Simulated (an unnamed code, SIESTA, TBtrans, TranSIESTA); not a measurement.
**3 layers of Pt in Pd(100), on the host's in-plane sites (relaxed at zero bias, lead layers held): electron transport**

Aim: how much does the transmission of 3 layers of Pt in Pd(100), on the host's in-plane sites (relaxed at zero bias, lead layers held) hang on the level of theory? The current runs along the third cell vector; the first and last atoms are layers of the leads.

Program: SIESTA 5.4.2, the unnamed code, TranSIESTA 5.4.2 and TBtrans 5.4.2. Level of theory: PBE, numerical atomic orbitals (DZP), PseudoDojo norm-conserving files converted to PSML; other levels are named step by step, in the first sound run; inputs show where later runs differ. Results are calculated unless marked as measured.

In doubt: a PseudoDojo file used here is known to give poor structures and forces (step 2), which bears on pressures, cells, forces and phonons.

## (1) The starting structure

The cell holds 16 atoms: 13 Pd and 3 Pt. Its edges and angles: a = 2.786 Å, b = 2.786 Å, c = 31.656 Å, α = 90.0°, β = 90.0°, γ = 90.0°. Regions: left electrode layer, 4 atoms (4 Pd); scattering region, 8 atoms (5 Pd and 3 Pt); right electrode layer, 4 atoms (4 Pd). The structure's axis is c.

## (2) Relaxation with the leads held

The cell was put together by a script, and a conductance hangs on how the channel binds, so the channel relaxes first, in a cell of fixed length. The input lists the atoms that are held; the electrode layers are among them, since they must match the electrode run.

RELAX.fdf reads:

```
SystemLabel RELAX
NumberOfAtoms 16
NumberOfSpecies 2
%block ChemicalSpeciesLabel
  1 46 Pd
  2 78 Pt
%endblock ChemicalSpeciesLabel
LatticeConstant 1.0 Ang
%block LatticeVectors
  2.786001 0.000000 0.000000
  0.000000 2.786001 0.000000
  0.000000 0.000000 31.656031
%endblock LatticeVectors
AtomicCoordinatesFormat Ang
%block AtomicCoordinatesAndAtomicSpecies
  0.000000 0.000000 0.985000 1
  1.393000 1.393000 2.955000 1
  0.000000 0.000000 4.925000 1
  1.393000 1.393000 6.895000 1
  0.000000 0.000000 8.865000 1
  1.393000 1.393000 10.835000 1
  0.000000 0.000000 12.827672 2
  1.393000 1.393000 14.843015 2
  0.000000 0.000000 16.858359 2
  1.393000 1.393000 18.851031 1
  0.000000 0.000000 20.821031 1
  1.393000 1.393000 22.791031 1
  0.000000 0.000000 24.761031 1
  1.393000 1.393000 26.731031 1
  0.000000 0.000000 28.701031 1
  1.393000 1.393000 30.671031 1
%endblock AtomicCoordinatesAndAtomicSpecies
XC.Functional GGA
XC.Authors PBE
PAO.BasisSize DZP
PAO.EnergyShift 0.01 Ry
PAO.SplitNorm 0.15
Mesh.Cutoff 300 Ry
ElectronicTemperature 800 K
Spin non-polarized
MaxSCFIterations 100
SCF.MustConverge false
SCF.DM.Tolerance 0.0002
SCF.H.Tolerance 0.002 eV
SCF.Mixer.Method Pulay
SCF.Mixer.Weight 0.05
SCF.Mixer.History 10
WriteMullikenPop 1
%block kgrid.MonkhorstPack
  10 0 0 0.0
  0 10 0 0.0
  0 0 2 0.0
%endblock kgrid.MonkhorstPack
Diag.ParallelOverK true
MD.TypeOfRun Broyden
MD.Steps 40
MD.MaxForceTol 0.05 eV/Ang
MD.MaxDispl 0.15 Ang
Geometry.Must.Converge false
WriteForces true
WriteMDXmol true
%block Geometry.Constraints
  atom [1 -- 4]
  atom [13 -- 16]
%endblock Geometry.Constraints
```

On the command line:

```sh
> OMP_NUM_THREADS=1 mpirun -n 4 siesta RELAX.fdf > relax.out
```

Numbers of over 12 decimals in the logs are rounded to 6 here.

The log of the run:

```text
[set-up: chosen lines alone; mixer, timer, moment and ruler lines and repeats of a warning are left out throughout]
                           *  WELCOME TO SIESTA  *
reinit: Reading from file RELAX.fdf
reinit: System Label: RELAX
Semicore shell(s) with  8 electrons included in the valence for Pd
Semicore shell(s) with  8 electrons included in the valence for Pt
%block PAO.Basis                 # Define Basis set
# WARNING: This information might be incomplete!
Pd                    5                    # Species label, number of l-shells
 n=4   0   1                         # n, l, Nzeta
   2.568
   1.000
 n=5   0   2                         # n, l, Nzeta
   7.504      5.540
   1.000      1.000
 n=4   1   1                         # n, l, Nzeta
   2.914
   1.000
 n=5   1   1                         # n, l, Nzeta
   7.504
   1.000
 n=4   2   2                         # n, l, Nzeta
   4.908      3.224
   1.000      1.000
Pt                    5                    # Species label, number of l-shells
 n=5   0   1                         # n, l, Nzeta
   2.496
   1.000
 n=6   0   2                         # n, l, Nzeta
   6.393      4.658
   1.000      1.000
 n=5   1   1                         # n, l, Nzeta
   2.949
   1.000
 n=6   1   1                         # n, l, Nzeta
   6.393
   1.000
 n=5   2   2                         # n, l, Nzeta
   4.859      3.270
   1.000      1.000
%endblock PAO.Basis
siesta: System type = bulk
initatomlists: Number of atoms, orbitals, and projectors:     16   304   330
redata: Spin configuration                          = none
redata: Mesh Cutoff                                 =   300.0000 Ry
redata: Max. number of SCF Iter                     =      100
Total number of electrons:   288.000000
siesta: k-grid: Number of k-points = 116
  [ 1 -- 4 ]
  [ 13 -- 16 ]
                        Begin Broyden opt. move =      0
Attempting to read DM from file... Failed...
InitMesh: MESH = 30 x 30 x 360 = 324000
InitMesh: Mesh cutoff (required, used) =   300.000   320.466 Ry
[...]
iscf     Eharris(eV)        E_KS(eV)     FreeEng(eV)     dDmax    Ef(eV) dHmax(eV)
   scf:    1   -45697.122061   -54308.994734   -54309.133603  1.043842 -2.823214669.666376
   scf:    2   471151.514405   102625.527267   102625.376267 68.229400  4.846781**********
   scf:    3   -63531.824020   -56171.989885   -56172.219955 67.744378 -2.138931315.680340
   scf:    4   -54741.645870   -56932.358902   -56932.687959  3.979024 -3.592112372.698760
   scf:    5   -57654.788677   -58434.194311   -58434.625088  0.389870 -3.945707 91.660926
   scf:    6   -58243.957911   -58462.973516   -58463.469293  0.184842 -4.047967 95.125355
   scf:    7   -58505.486979   -58507.472303   -58507.982296  0.058362 -4.060360 74.072362
   scf:    8   -54465.268388   -57369.717787   -57369.930335  0.544433 -3.918163319.901639
   scf:    9   -58036.110068   -57720.505461   -57720.765717  0.121473 -4.038049261.977606
   scf:   10   -58614.623952   -58229.841894   -58230.214106  0.125906 -4.191151154.813730
   scf:   11   -55113.796923   -56970.453846   -56970.618763  0.707123 -4.176883407.023752
   scf:   12   -57704.785783   -57397.221944   -57397.400066  0.321595 -4.219212367.806717
[... 44 or more further cycles, with the geometry moves between them ...]
   scf:    3   -59101.713003   -58561.787234   -58562.301466 12.425056 -4.855643 30.928213
   scf:    4   -58574.713881   -58572.047524   -58572.558939  0.041437 -4.861014 10.855002
   scf:    5   -58572.791184   -58572.585525   -58573.096733  0.004026 -4.861147  9.072348
   scf:    6   -58571.494005   -58573.179271   -58573.687404  0.015619 -4.861913  5.171929
   scf:    7   -58573.168489   -58573.455938   -58573.965644  0.007044 -4.861577  1.802923
   scf:    8   -58573.271182   -58573.375099   -58573.885094  0.001469 -4.861479  3.190373
   scf:    9   -58573.258438   -58573.457470   -58573.966421  0.005104 -4.861726  1.758421
   scf:   10   -58573.478107   -58573.491785   -58574.001192  0.002111 -4.861613  0.284958
   scf:   11   -58573.487979   -58573.490089   -58573.999543  0.000214 -4.861575  0.472605
   scf:   12   -58573.490053   -58573.492460   -58574.001775  0.000668 -4.861601  0.172027
   scf:   13   -58573.492736   -58573.492763   -58574.002116  0.000175 -4.861573  0.003152
   scf:   14   -58573.492759   -58573.492761   -58574.002117  0.000050 -4.861529  0.001773
SCF Convergence by DM+H criterion
max |DM_out - DM_in|         :     0.0000502829
max |H_out - H_in|      (eV) :     0.0017725881
SCF cycle converged after 14 iterations
[...]
siesta: E_KS(eV) =           -58573.4928
[...]
Max    0.046073    constrained
[...]
outcoor: Relaxed atomic coordinates (Ang):
[...]
siesta: Final energy (eV):
siesta:  Band Struct. =   -9428.637638
siesta:       Kinetic =   19084.766148
siesta:       Hartree =   10966.649824
siesta:         Edftu =       0.000000
siesta:       Eso     =       0.000000
siesta:    Ext. field =       0.000000
siesta:         Exch. =   -8874.906519
siesta:         Corr. =    -541.872369
siesta:     Bulk bias =       0.000000
siesta:   Exch.-corr. =   -9416.778888
siesta:  Ion-electron =  -42874.263182
siesta:       Ion-ion =  -36333.866663
siesta:       Ekinion =       0.000000
siesta: D3 dispersion =       0.000000
siesta:         Total =  -58573.492761
siesta:         Fermi =      -4.861529
[...]
WARNING: BASIS_ENTHALPY and BASIS_HARRIS_ENTHALPY files are deprecated. They will be removed in future releases.
[...]
Mulliken Atomic Populations:
Atom #   charge [q] valence [e]  Species
     1     0.000051   17.999949  Pd
     2     0.000392   17.999608  Pd
     3     0.000406   17.999594  Pd
     4     0.003318   17.996682  Pd
     5     0.012861   17.987139  Pd
     6    -0.134370   18.134370  Pd
     7     0.140328   17.859672  Pt
     8    -0.046181   18.046181  Pt
     9     0.140258   17.859742  Pt
    10    -0.134249   18.134249  Pd
    11     0.012935   17.987065  Pd
    12     0.003260   17.996740  Pd
    13     0.000743   17.999257  Pd
    14     0.000056   17.999944  Pd
    15     0.000156   17.999844  Pd
    16     0.000036   17.999964  Pd
--------------------
 Total    -0.000000
[...]
Job completed
Job completed
```

Hardware: 4 MPI ranks of Arm Neoverse V1, shared host.

The steps of the relaxation:

```
step  energy less that of the first step (eV)
   1                                   0.0000
   2                                  -0.0007
```

Final coordinates:

```cif
data_structure
_symmetry_space_group_name_H-M 'P 1'
_symmetry_Int_Tables_number 1
_cell_length_a 2.7860
_cell_length_b 2.7860
_cell_length_c 31.6560
_cell_angle_alpha 90.000
_cell_angle_beta 90.000
_cell_angle_gamma 90.000
_cell_volume 245.71
loop_
_atom_site_label
_atom_site_type_symbol
_atom_site_fract_x
_atom_site_fract_y
_atom_site_fract_z
_atom_site_occupancy
Pd1 Pd 0.00000 0.00000 0.03112 1
Pd2 Pd 0.50000 0.50000 0.09335 1
Pd3 Pd 0.00000 0.00000 0.15558 1
Pd4 Pd 0.50000 0.50000 0.21781 1
Pd5 Pd 0.00000 0.00000 0.28012 1
Pd6 Pd 0.50000 0.50000 0.34255 1
Pt7 Pt 0.00000 0.00000 0.40520 1
Pt8 Pt 0.50000 0.50000 0.46888 1
Pt9 Pt 0.00000 0.00000 0.53256 1
Pd10 Pd 0.50000 0.50000 0.59521 1
Pd11 Pd 0.00000 0.00000 0.65767 1
Pd12 Pd 0.50000 0.50000 0.71997 1
Pd13 Pd 0.00000 0.00000 0.78219 1
Pd14 Pd 0.50000 0.50000 0.84442 1
Pd15 Pd 0.00000 0.00000 0.90665 1
Pd16 Pd 0.50000 0.50000 0.96888 1
```

Numbers from this step:

| Property | Result |
| --- | --- |
| free energy | -58574.0021 eV |
| Fermi energy | -4.862 eV |
| orbitals | 304 |
| largest force component on a free atom | 0.04607 eV/Å |
| geometry steps | 3 |

The path lists 2 of the run's 3 geometries; the energy of the last one is missing from the table. From the first geometry to the last the energy changes by -0.00186 eV.

## (3) The same cell by plane waves

This step: PBE, plane waves with PAW; transmission by layers (unnamed code).

Plane waves have no basis tied to the atoms, so this run checks the orbital bases from outside. It uses PAW potentials and a periodic cell whose end atoms stand for the leads. Level: PBE, plane waves with PAW; transmission by layers.

input.yaml reads:

```yaml
crystal:
  lattice:
    - [2.7860007179, 0.0, 0.0]
    - [0.0, 2.7860007179, 0.0]
    - [0.0, 0.0, 31.6560305277]
  atoms:
    - { symbol: Pd, position: [0.0, 0.0, 0.0311157143] }
    - { symbol: Pd, position: [0.4999998713, 0.4999998713, 0.0933471427] }
    - { symbol: Pd, position: [0.0, 0.0, 0.1555785713] }
    - { symbol: Pd, position: [0.4999998713, 0.4999998713, 0.2178099997] }
    - { symbol: Pd, position: [-6.44e-08, -6.44e-08, 0.2801170677] }
    - { symbol: Pd, position: [0.4999999162, 0.4999999162, 0.3425471984] }
    - { symbol: Pt, position: [-5.85e-08, -5.85e-08, 0.4051975346] }
    - { symbol: Pt, position: [0.499999931, 0.499999931, 0.4688782583] }
    - { symbol: Pt, position: [-6.06e-08, -6.06e-08, 0.5325562814] }
    - { symbol: Pd, position: [0.4999999239, 0.4999999239, 0.5952119492] }
    - { symbol: Pd, position: [-5.64e-08, -5.64e-08, 0.6576666337] }
    - { symbol: Pd, position: [0.4999999137, 0.4999999137, 0.7199650388] }
    - { symbol: Pd, position: [0.0, 0.0, 0.7821900153] }
    - { symbol: Pd, position: [0.4999998713, 0.4999998713, 0.8444214439] }
    - { symbol: Pd, position: [0.0, 0.0, 0.9066528723] }
    - { symbol: Pd, position: [0.4999998713, 0.4999998713, 0.9688843009] }
kpoints:
  mp_grid: { grid: [10, 10, 1] }
hamiltonian:
  xc: pbe
scf:
  occupations: { method: fermi_dirac, width: 0.05 }
output:
  transmission: { leads: [[0, 2]], e_range: [-1.0, 1.0], de: 0.04, kmesh: [18, 18] }
  write_potential: true
  write_density: true
  volumetric_format: npy
```

On the command line:

```sh
> dft run input.yaml --threads 4 --pin off --max-ram 16384MiB --backend cpu --events-out ev --progress --plain --runs-dir out
```

The log of the run:

```text
Warning: the atoms were moved onto the symmetric positions of the space group found under crystal.symmetry.tolerance 1.0e-5 (fractional; no operation is sought that the atoms, as they stand in a round, miss by more than twice it, and no atom is moved by as much as it), and the run uses the moved positions. Before a round's move an operation carried an atom to 5.13e-4 Å from where it should land, the largest such dist [...]
Engine: dft, aarch64-unknown-linux-gnu
Pseudopotentials: kind: paw
Pseudopotential: Pd, paw, valence charge 18, recommended cutoff 420 eV (normal), Pd.paw
Pseudopotential: Pt, paw, valence charge 18, recommended cutoff 420 eV (normal), Pt.paw
Functional definition: PBE
  parameter kappa = 0.804
  parameter beta = 0.066725
  exchange = pbe_x(kappa = kappa, mu = beta*pi^2/3)
  correlation = pbe_c(beta = beta)
Crystal: 16 atoms, lattice volume = 245.708 Å³
Basis set: ecut = 420 eV, 4877 PW (Γ)
Bands: 173, of which v1, the nominal top of the filled ones, is band 144 counted from 1 (143 counted from 0)
Symmetry: 16 space group operations
Space group: P4/mmm (ITA 123), of the structure as read, at distance tolerance 6.3e-5 Å
k-points: 21 of 100
Non-local potential: Pd, projectors of the file, l = 0: 2, l = 1: 2, l = 2: 2, l = 3: 1
Non-local potential: Pt, projectors of the file, l = 0: 3, l = 1: 2, l = 2: 2, l = 3: 1
PAW form: soft (Blöchl's): semilocal exchange-correlation on the pseudo side does not see the compensation charge
PAW one-centre angular grid: Pd, 590 points (default); XC on 64 Gauss nodes
PAW one-centre angular grid: Pt, 590 points (default); XC on 64 Gauss nodes
Initial density: superposition of atomic densities (neutral atoms: chi_scale 0, normalization atom), corrected by the library's trained network
Initial wavefunctions: pseudopotential atomic-orbital guess
Functional: x = pbe(κ = 0.804, μ = 0.219515), c = pbe(β = 0.066725)
SCF iter   1: F=—  HF=-128216.350086 eV  |F-HF|=—  |Δ(HF+E_count)|=         —  Δρ=8.66e-3  dr2=1.94e0  ethr=1.77e-3  ⟨swp⟩=5.3  Hψ=12318  notcnv=0  defer=229
preconditioner: auto → Kerker (q_TF=auto, 2.801 Å⁻¹)  [metal: Δε(μ)=0.005 eV  Ē_g=8.386 eV  σ=0.050 eV  W_gap=0.02  n_scr=96 (ndim 8)  ℏωp=30.0 eV  f_vac=0.000  D(μ)=32.07/eV (n_scr^D=444)]
SCF iter   2: F=—  HF=-128216.339780 eV  |F-HF|=—  |Δ(HF+E_count)|=   1.03e-2  Δρ=3.83e-3  dr2=4.80e-1  ethr=6.72e-4  ⟨swp⟩=1.0  Hψ=4179  notcnv=0  defer=254
SCF iter   3: F=—  HF=-128216.336778 eV  |F-HF|=—  |Δ(HF+E_count)|=   3.00e-3  Δρ=8.03e-4  dr2=3.79e-2  ethr=1.67e-4  ⟨swp⟩=1.0  Hψ=3262  notcnv=0  defer=255
SCF iter   4: F=—  HF=-128216.336053 eV  |F-HF|=—  |Δ(HF+E_count)|=   7.26e-4  Δρ=2.14e-4  dr2=1.23e-3  ethr=1.32e-5  ⟨swp⟩=1.0  Hψ=3262  notcnv=0  defer=255
SCF iter   5: F=—  HF=-128216.336009 eV  |F-HF|=—  |Δ(HF+E_count)|=   4.40e-5  Δρ=6.88e-5  dr2=1.66e-4  ethr=4.29e-7  ⟨swp⟩=1.0  Hψ=3262  notcnv=0  defer=255
SCF iter   6: F=—  HF=-128216.335997 eV  |F-HF|=—  |Δ(HF+E_count)|=   1.16e-5  Δρ=2.57e-5  dr2=8.89e-6  ethr=5.75e-8  ⟨swp⟩=1.0  Hψ=3262  notcnv=0  defer=255
SCF iter   7: F=—  HF=-128216.335944 eV  |F-HF|=—  |Δ(HF+E_count)|=   5.27e-5  Δρ=1.05e-5  dr2=3.48e-6  ethr=3.09e-9  ⟨swp⟩=1.1  Hψ=3305  notcnv=0  defer=255
SCF iter   8: F=—  HF=-128216.335944 eV  |F-HF|=—  |Δ(HF+E_count)|=   1.15e-8  Δρ=2.08e-6  dr2=1.83e-7  ethr=1.21e-9  ⟨swp⟩=1.0  Hψ=3262  notcnv=0  defer=255
SCF iter   9: F=-128216.335944 eV  HF=-128216.335944 eV  |F-HF|=3.36e-8  |Δ(HF+E_count)|=  6.69e-10  Δρ=1.18e-6  dr2=3.41e-8  ethr=3.47e-11  ⟨swp⟩=7.6  Hψ=9763  notcnv=0
SCF 1 converged in 9 iterations: F = -128216.335944 eV  dr2 = 3.41e-8
  greatest PAW one-centre occupation: 1.000 electrons in one spin orbital (limit 2), on the Pt atom at site 8 (counted from 0), in its partial waves of l = 0
transmission: 308 of 3080 steps passed
transmission: 616 of 3080 steps passed
[...]
transmission: 3080 of 3080 steps passed
SCF converged after 9 iterations
Free energy (F): -128216.335944 eV
Harris-Foulkes:  -128216.335944 eV  (|F-HF|=3.36e-8)
Internal energy: -128216.068268 eV  (E = F + TS)
E sigma→0 (E₀):  -128216.202106 eV
Entropy (-TS):   -0.267676 eV (-16.730 meV/atom)
Fermi energy:    19.539857 eV
--- Per-component energies (eV) ---
  E_band       = -2395.566260
  E_kinetic    = 8582.407243
  E_local      = -27977.035338  (includes V_loc(G=0)·N_el)
  E_nonlocal   = 3423.386388
  E_hartree    = 11189.110810
  E_xc         = -2975.235742
  E_vxc        = -3655.739104  (∫ρ·V_xc dr)
  E_paw        = -77114.457444  (= ΣΔE_a)
  E_vpaw       = -5146.811840  (= ΣTr[D̂ρ^β])
  E_aug_tail   = 0.003228  (compensation charges beyond the density's cutoff)
  E_ewald      = -43344.247415
  E_smearing   = -0.267676  (= −TS)
  E_closure    = 0.000000  (closes the sum)
  Σ components = -128216.335944   (vs F -128216.335944, Δ=0.00e0)
--- Band table (eV; the first three rows and the last of 21) ---
  k-point 0: bands = [... 140 lower, 19.1685, 19.1685, 19.2086, 19.2086, 19.2905, 19.3147, 19.4245, 19.4527, ... 25 higher]
  k-point 1: bands = [... 140 lower, 18.9783, 19.0074, 19.1382, 19.1486, 19.1553, 19.2735, 19.2924, 19.3154, ... 25 higher]
  k-point 2: bands = [... 140 lower, 18.8169, 18.8520, 19.1833, 19.1884, 19.2651, 19.3050, 19.4645, 19.4776, ... 25 higher]
  k-point 20: bands = [... 140 lower, 19.8113, 20.1077, 20.2081, 20.2094, 22.4252, 22.4252, 23.2896, 23.2896, ... 25 higher]
--- Transmission ---
  basis      : 69 plane waves across, 56 finite elements along
  points     : 55, standing for a mesh of 18 x 18
  energies   : 51 from -1.000000 to 1.000000 eV about the Fermi level, 0.040000 eV apart; the leads are filled to 0.000000 eV, and channels, transmission and decay are at 0.000000 eV
  crystal 0  : Pd2, at the sites [0, 2], period 3.9400 Å, over 25.61 Å; its Hamiltonian steps by up to 1.8 meV
    offset         : up to 0.0000 Å between an atom of the period and one for which it stands
    channels       : 1.620370e0 a spin
    conductance    : none, the energies end too early or step too widely for 300 K: set another output.transmission.e_range or a lower de, or, where they end at an eighth of basis.ecutwfc, a higher one
    slowest decay  : 0.0224 /Å at (0.3889, 0.0556)
  junction   : crystal 0 to crystal 0, -0.70 to 27.02 Å
    transmission   : 1.215629e0 a spin
    conductance    : none, the energies end too early or step too widely for 300 K: set another output.transmission.e_range or a lower de, or, where they end at an eighth of basis.ecutwfc, a higher one
```

Run time: 2 min. Hardware: 4 threads; peak memory 1.4 GiB; 5.8 min of CPU time.

This step gave:

```yaml
free_energy: -128216.3359 eV
transmission_at_the_fermi_level: 1.216
```

One spin. The transmission by energy, zero at the Fermi level:

```
energy (eV)  transmission
     -1.000          1.71
     -0.920          1.71
     -0.800          1.82
     -0.720          1.82
     -0.600          1.91
     -0.520          1.97
     -0.440          2.06
     -0.320          2.17
     -0.240          2.12
     -0.160          2.11
     -0.040          1.40
      0.000          1.22
      0.040          1.03
      0.160         0.773
      0.240         0.600
      0.320         0.552
      0.440         0.577
      0.520         0.624
      0.600         0.636
      0.720         0.649
      0.800         0.656
      0.920         0.671
      1.000         0.682
```

One spin. The open channels of the lead by energy, zero at the Fermi level:

```
energy (eV)  open channels of the lead
     -1.000                       2.10
     -0.920                       2.05
     -0.800                       2.14
     -0.720                       2.26
     -0.600                       2.19
     -0.520                       2.27
     -0.440                       2.31
     -0.320                       2.40
     -0.240                       2.41
     -0.160                       2.48
     -0.040                       1.89
      0.000                       1.62
      0.040                       1.34
      0.160                      0.904
      0.240                      0.707
      0.320                      0.645
      0.440                      0.719
      0.520                      0.682
      0.600                      0.682
      0.720                      0.707
      0.800                      0.707
      0.920                      0.756
      1.000                      0.756
```

The transmission at the Fermi level is 1.22.

At the Fermi level the transmission is 1.22.

(Part 1 of 4 ends here.)

[Logs are printed without paths, hosts, clocks, repeated set-up lines and the standing remarks that a program may print on its own settings, such as how far it seeks lower states.]

[Hosts, paths, dates, database ids (printed as entryN), source tags and the programs' standing remarks are cut or masked in the printed files.]

[The hand estimate by Mott's formula is printed only where it lies within 25 % of the full integral.]
